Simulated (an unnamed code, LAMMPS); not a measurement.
# A frame of liquid 66SiO2-6Al2O3-6FeO-9MgO-9CaO-3K2O (mol %) from 1700 K, run at 300 K (92 atoms): a short ab initio trajectory, part 2 of 3

Aim: follow a frame of liquid 66SiO2-6Al2O3-6FeO-9MgO-9CaO-3K2O (mol %) from 1700 K, run at 300 K (92 atoms) for a short time with forces from DFT, then look at structure and electrons in the last frame.

unnamed code; Kohn-Sham DFT, PBE, PAW (set soft_2), plane waves.

The cell: 21 Si, 4 Al, 2 Fe, 3 Mg, 3 Ca, 2 K and 57 O. The network of bonds at the start is that of the classical potential that made the cell. The cell was made at 1700 K but the dynamics is set to 300 K: the trajectory isn't one at 1700 K. Without a Hubbard term or exact exchange, open shells on Fe are likely too delocalised. Sampling is at Γ alone, for a cell whose shortest periodic width is 11 Å.

So far. Step 3 (Single point at the start): The r.m.s. force component of 1.7 eV/Å sets the starting point.

## 4. Dynamics started at 300 K

A Langevin thermostat couples each atom to a heat bath, at the price of damped dynamics. The time step is 1.0 fs.

File input.yaml:

```yaml
crystal:
  lattice:
    - [11.00931, 0.0, 0.0]
    - [0.0, 11.00931, 0.0]
    - [0.0, 0.0, 11.00931]
  atoms:
    [... the 92 atom lines of step 3 ...]
magnetization:
  spin_polarized: true
kpoints:
  mp_grid: { grid: [1, 1, 1] }
hamiltonian:
  xc: pbe
scf:
  occupations: { method: gaussian, width: 0.05 }
  lower_state_search: "off"
output:
  forces: true
md:
  timestep: 1.0
  n_steps: 100
  ensemble: nvt_langevin
  temperature: 300
  initial_velocities: maxwell_boltzmann
  seed: 5944
```

On the command line:

```sh
$ dft run input.yaml --threads 4 --pin off --max-ram 15872MiB --backend cpu --events-out ev --progress --plain --runs-dir out
```

Numbers of over 12 decimals in the logs are rounded to 6 here.

The log of the run:

```text
Warning: md: disabling space-group detection — thermal motion breaks the input geometry's symmetry, so no spatial operation reduces the k-mesh or symmetrises the density; time reversal is kept, so that k and −k are solved as one point where they differ and the mesh holds both, and exact exchange and, on two spinor components, a DFT+U term hold to it where the run has them: [...]
[...]
Crystal: 92 atoms, lattice volume = 1334.382 Å³
Basis set: ecut = 420 eV, 26001 PW (Γ), exchange–correlation on 150×150×150 points (8 copies of the dense FFT grid, shifted against one another)
Bands: 370, of which v1, the nominal top of the filled ones, is band 274 counted from 1 (273 counted from 0)
Symmetry: 1 space group operations
k-points: 1
[...]
Starting moments: Σ|m| = 8 μB on 2 of 92 sites
[...]
SCF iter   1: F=—  HF=-71295.984321 eV  |F-HF|=—  |Δ(HF+E_count)|=         —  Δρ=1.51e-1 (↑1.51e-1 ↓6.95e-2)  dr2=1.21e3  dr2_m=3.83e1  M=-0.709 μB ∫|m|=1.000 μB  β_m=0.30  ethr=3.10e-3  ⟨swp⟩=11.0  Hψ=3781  notcnv=0  defer=127
[...]
SCF iter  45: F=-71182.153220 eV  HF=-71182.153220 eV  |F-HF|=1.05e-8  |Δ(HF+E_count)|=   4.64e-8  Δρ=1.27e-6 (↑1.27e-6 ↓3.02e-7)  dr2=2.11e-8  dr2_m=4.48e-9  M=-8.000 μB ∫|m|=8.120 μB  ethr=1.82e-11  ⟨swp⟩=2.0  Hψ=2163  notcnv=0
SCF 1 converged in 45 iterations: F = -71182.153220 eV  dr2 = 2.11e-8
[...]
md step     0: t =     0.00 fs  T =   296.7 K  F+E_penalty+E_count = -71182.15322024 eV  E_kin = 3.528798 eV  (45 SCF iters)
[... from here on, the SCF cycles and remarks between the steps are left out ...]
md step     1: t =     1.00 fs  T =   313.6 K  F+E_penalty+E_count = -71182.35470156 eV  E_kin = 3.729772 eV  (16 SCF iters)
md step     2: t =     2.00 fs  T =   345.8 K  F+E_penalty+E_count = -71182.80318911 eV  E_kin = 4.112425 eV  (18 SCF iters)
md step     3: t =     3.00 fs  T =   394.8 K  F+E_penalty+E_count = -71183.45290522 eV  E_kin = 4.695290 eV  (17 SCF iters)
md step     4: t =     4.00 fs  T =   469.2 K  F+E_penalty+E_count = -71184.26383534 eV  E_kin = 5.579971 eV  (16 SCF iters)
md step     5: t =     5.00 fs  T =   555.3 K  F+E_penalty+E_count = -71185.17846454 eV  E_kin = 6.604045 eV  (16 SCF iters)
md step     6: t =     6.00 fs  T =   620.6 K  F+E_penalty+E_count = -71186.12545346 eV  E_kin = 7.379803 eV  (16 SCF iters)
md step     7: t =     7.00 fs  T =   692.5 K  F+E_penalty+E_count = -71187.04915804 eV  E_kin = 8.235509 eV  (15 SCF iters)
md step     8: t =     8.00 fs  T =   761.3 K  F+E_penalty+E_count = -71187.91552972 eV  E_kin = 9.052857 eV  (15 SCF iters)
md step     9: t =     9.00 fs  T =   811.8 K  F+E_penalty+E_count = -71188.68313452 eV  E_kin = 9.654065 eV  (15 SCF iters)
md step    10: t =    10.00 fs  T =   855.1 K  F+E_penalty+E_count = -71189.31159805 eV  E_kin = 10.168764 eV  (15 SCF iters)
md step    11: t =    11.00 fs  T =   896.7 K  F+E_penalty+E_count = -71189.79352748 eV  E_kin = 10.662933 eV  (16 SCF iters)
md step    12: t =    12.00 fs  T =   905.8 K  F+E_penalty+E_count = -71190.14263101 eV  E_kin = 10.771289 eV  (15 SCF iters)
md step    13: t =    13.00 fs  T =   905.7 K  F+E_penalty+E_count = -71190.37865166 eV  E_kin = 10.770240 eV  (15 SCF iters)
md step    14: t =    14.00 fs  T =   903.1 K  F+E_penalty+E_count = -71190.52264259 eV  E_kin = 10.739328 eV  (14 SCF iters)
md step    15: t =    15.00 fs  T =   900.0 K  F+E_penalty+E_count = -71190.60894732 eV  E_kin = 10.702947 eV  (15 SCF iters)
md step    16: t =    16.00 fs  T =   891.4 K  F+E_penalty+E_count = -71190.67201026 eV  E_kin = 10.600614 eV  (14 SCF iters)
md step    17: t =    17.00 fs  T =   888.9 K  F+E_penalty+E_count = -71190.75090418 eV  E_kin = 10.571167 eV  (13 SCF iters)
md step    18: t =    18.00 fs  T =   879.5 K  F+E_penalty+E_count = -71190.87606133 eV  E_kin = 10.459215 eV  (15 SCF iters)
md step    19: t =    19.00 fs  T =   890.9 K  F+E_penalty+E_count = -71191.04749716 eV  E_kin = 10.594100 eV  (13 SCF iters)
md step    20: t =    20.00 fs  T =   902.2 K  F+E_penalty+E_count = -71191.26213444 eV  E_kin = 10.728874 eV  (14 SCF iters)
md step    21: t =    21.00 fs  T =   922.5 K  F+E_penalty+E_count = -71191.50242900 eV  E_kin = 10.970643 eV  (13 SCF iters)
md step    22: t =    22.00 fs  T =   925.3 K  F+E_penalty+E_count = -71191.75316331 eV  E_kin = 11.003794 eV  (13 SCF iters)
md step    23: t =    23.00 fs  T =   917.4 K  F+E_penalty+E_count = -71191.98998523 eV  E_kin = 10.910212 eV  (13 SCF iters)
[...]
md step    93: t =    93.00 fs  T =   645.7 K  F+E_penalty+E_count = -71196.87442542 eV  E_kin = 7.678427 eV  (19 SCF iters)
md step    94: t =    94.00 fs  T =   649.7 K  F+E_penalty+E_count = -71196.97574818 eV  E_kin = 7.725769 eV  (16 SCF iters)
md step    95: t =    95.00 fs  T =   642.4 K  F+E_penalty+E_count = -71197.10499386 eV  E_kin = 7.638841 eV  (18 SCF iters)
md step    96: t =    96.00 fs  T =   642.0 K  F+E_penalty+E_count = -71197.26204507 eV  E_kin = 7.634913 eV  (18 SCF iters)
md step    97: t =    97.00 fs  T =   636.8 K  F+E_penalty+E_count = -71197.42359803 eV  E_kin = 7.572678 eV  (15 SCF iters)
md step    98: t =    98.00 fs  T =   645.4 K  F+E_penalty+E_count = -71197.57367259 eV  E_kin = 7.674474 eV  (18 SCF iters)
md step    99: t =    99.00 fs  T =   651.4 K  F+E_penalty+E_count = -71197.70516163 eV  E_kin = 7.745810 eV  (16 SCF iters)
md step   100: t =   100.00 fs  T =   641.7 K  F+E_penalty+E_count = -71197.80727700 eV  E_kin = 7.631360 eV  (19 SCF iters)
SCF converged after 19 iterations
Magnetization: -8.0000 μB (270.0000 up, 278.0000 down)
Absolute magnetization: 8.1329 μB (∫|ρ↑−ρ↓|, with the PAW one-centre terms)
[...]
Per-site moments (μB) at R_I (Å): [(8.689928078219026e-5, 0.654934), (-1.3074839367285978e-6, 0.691209), (-2.7617254070872922e-5, 0.665613), (-8.243870118288316e-5, 0.659800), (-1.1227037548855184e-6, 0.671709), [...]
Free energy (F): -71197.807277 eV
[...]
Internal energy: -71197.800033 eV  (E = F + TS)
E sigma→0 (E₀):  -71197.803655 eV
Entropy (-TS):   -0.007244 eV (-0.079 meV/atom)
Fermi energy:    5.665414 eV
[...]
--- Forces (eV/Å), atoms counted from 1 ---
  atom   1  Si    -0.33216850     2.01518016    -0.42340456
  atom   2  Si    -0.01562600    -1.28844444    -0.90293061
  atom   3  Si    -0.88877288    -0.33445307    -0.34846365
  atom   4  Si    -0.02564198     1.32149875     1.60826288
  atom   5  Si     0.29756344    -0.55102995    -1.61531455
  atom   6  Si    -1.40309261    -0.56208513     1.29726957
  atom   7  Si     0.02383522    -0.75000097     1.93008748
  atom   8  Si     1.45301048    -0.79109822    -1.02375609
  atom   9  Si     1.00721518    -0.40968260     1.44091738
  atom  10  Si    -1.13542090    -3.69910583    -0.69565588
  atom  11  Si     0.03186490    -2.58343704    -1.42874250
  atom  12  Si     2.53096802     0.37168338     3.24114779
  atom  13  Si     0.33021868     0.95326108    -3.11791889
  atom  14  Si     2.36995618    -0.14269592     0.22006821
[...]
atom  91  O      0.45897927    -0.00998297    -1.15746129
  atom  92  O     -2.17726543     0.03669544    -0.37496608
  max |Σ_I F_I| component: 1.46e-5 eV/Å
--- MD trajectory: 100 steps, t = 0.0 → 100.0 fs ---
  final state: T = 641.7 K   F+E_penalty+E_count = -71197.80727700 eV   E_kin = 7.631360 eV
```

It took 55 min on 4 threads of Arm Neoverse V2, shared host; peak memory 2.8 GiB.

The program notes that it switched symmetry off.

Rows from the run:

```
time (fs)  T (K)  potential (meV/atom)
      0.0    297                   0.0
      7.0    693                 -53.2
     13.0    906                 -89.4
     20.0    902                 -99.0
     27.0    895                -112.3
     33.0    854                -116.1
     40.0    856                -125.5
     47.0    872                -133.9
     53.0    918                -149.5
     60.0    843                -150.5
     67.0    717                -140.8
     73.0    711                -146.0
     80.0    699                -154.2
     87.0    697                -160.1
     93.0    646                -160.0
    100.0    642                -170.2
```

Mean square displacement from the first frame to the last: Si 0.086 Å², Al 0.40 Å², Fe 0.17 Å², Mg 0.25 Å², Ca 0.13 Å², K 0.32 Å², O 0.26 Å².

Mean square displacement against time lag:

```csv
time lag (fs),Al (Å²),Ca (Å²),Fe (Å²),K (Å²),Mg (Å²),O (Å²),Si (Å²)
1.0,1.3e-4,3.9e-5,3.6e-5,4.9e-5,8.3e-5,1.2e-4,6.7e-5
3.0,0.00114,3.5e-4,3.2e-4,4.4e-4,7.4e-4,0.00105,6.0e-4
5.0,0.00317,9.7e-4,8.8e-4,0.00121,0.00205,0.00290,0.00165
9.0,0.0102,0.00311,0.00282,0.00390,0.00653,0.00909,0.00514
11.0,0.0150,0.00463,0.00417,0.00581,0.00964,0.0132,0.00744
13.0,0.0207,0.00643,0.00575,0.00809,0.0133,0.0180,0.0100
15.0,0.0271,0.00852,0.00756,0.0107,0.0174,0.0231,0.0127
17.0,0.0341,0.0109,0.00957,0.0137,0.0220,0.0286,0.0156
21.0,0.0495,0.0163,0.0141,0.0207,0.0324,0.0404,0.0212
23.0,0.0578,0.0194,0.0166,0.0248,0.0381,0.0465,0.0239
25.0,0.0663,0.0228,0.0192,0.0291,0.0440,0.0527,0.0265
27.0,0.0750,0.0263,0.0220,0.0337,0.0500,0.0590,0.0291
29.0,0.0839,0.0301,0.0248,0.0387,0.0562,0.0654,0.0315
33.0,0.102,0.0382,0.0308,0.0493,0.0689,0.0783,0.0362
35.0,0.111,0.0425,0.0340,0.0551,0.0752,0.0849,0.0385
37.0,0.121,0.0470,0.0372,0.0611,0.0815,0.0915,0.0408
39.0,0.131,0.0515,0.0405,0.0673,0.0878,0.0981,0.0430
41.0,0.140,0.0562,0.0439,0.0738,0.0940,0.105,0.0453
45.0,0.161,0.0657,0.0509,0.0874,0.106,0.118,0.0498
47.0,0.171,0.0705,0.0546,0.0945,0.112,0.125,0.0519
50.0,0.186,0.0776,0.0602,0.106,0.121,0.135,0.0551
```

Over the second half of 100 fs the temperature averages 738 K, falling from about 890 to 648 K (means over the first and last quarter of that half). From first frame to last Al has the largest mean square displacement, 0.40 Å² at the end; the farthest move is 1.01 Å. The mean temperature of 738 K lies well off the 300 K of the input, so the thermostat hasn't yet brought the run to equilibrium. The run spans 0.10 ps, too short for its means to be equilibrium values.

## 5. Local order late in the run

The g(r) is a mean over the second half.

Density 2.48 g/cm³, 14.50 Å³ an atom.

Mean of 14 frames. g(r), total and by pair (bins of 0.2 Å):

```csv
r (Å),total,O-O,O-Si,O-Al,O-Ca,O-Mg,O-Fe
1.50,0.80,0.00,2.81,0.00,0.00,0.00,0.00
1.70,3.35,0.00,10.79,5.50,0.00,0.00,0.11
1.90,0.64,0.00,0.16,5.80,0.00,4.21,4.21
2.10,0.23,0.00,0.00,0.16,0.73,3.25,2.36
2.30,0.14,0.00,0.00,0.00,2.31,0.83,0.44
2.50,0.94,1.90,0.00,0.00,3.47,1.49,0.00
2.70,1.48,3.49,0.00,0.00,1.45,0.85,0.27
2.90,1.04,1.69,0.08,0.02,1.19,0.94,0.28
3.10,0.93,0.81,0.29,0.85,0.55,0.72,1.50
3.30,0.86,0.66,0.75,0.59,0.22,0.60,1.06
3.50,0.82,0.75,0.87,0.91,0.63,0.68,0.36
3.70,0.95,0.67,1.53,0.71,0.76,0.42,0.78
3.90,1.09,0.73,1.69,1.17,0.81,0.46,1.40
4.10,1.16,0.60,1.79,1.75,0.90,1.66,1.40
4.30,1.19,0.95,1.44,1.61,1.55,2.08,1.51
4.50,0.94,0.80,0.94,0.71,1.67,1.67,1.63
4.70,1.02,1.21,0.76,0.95,1.31,1.17,0.87
4.90,1.10,1.37,0.79,0.86,1.34,1.21,0.84
5.10,1.04,1.31,0.69,1.03,0.95,0.52,0.95
5.30,1.02,1.24,0.90,0.92,0.93,0.56,0.65
```

[end of part 2 of 3]

[Logs are printed without paths, hosts, clocks, repeated set-up lines and the standing remarks that a program may print on its own settings, such as how far it seeks lower states.]

[Hosts, paths, dates, database ids (printed as entryN), source tags and the programs' standing remarks are cut or masked in the printed files.]
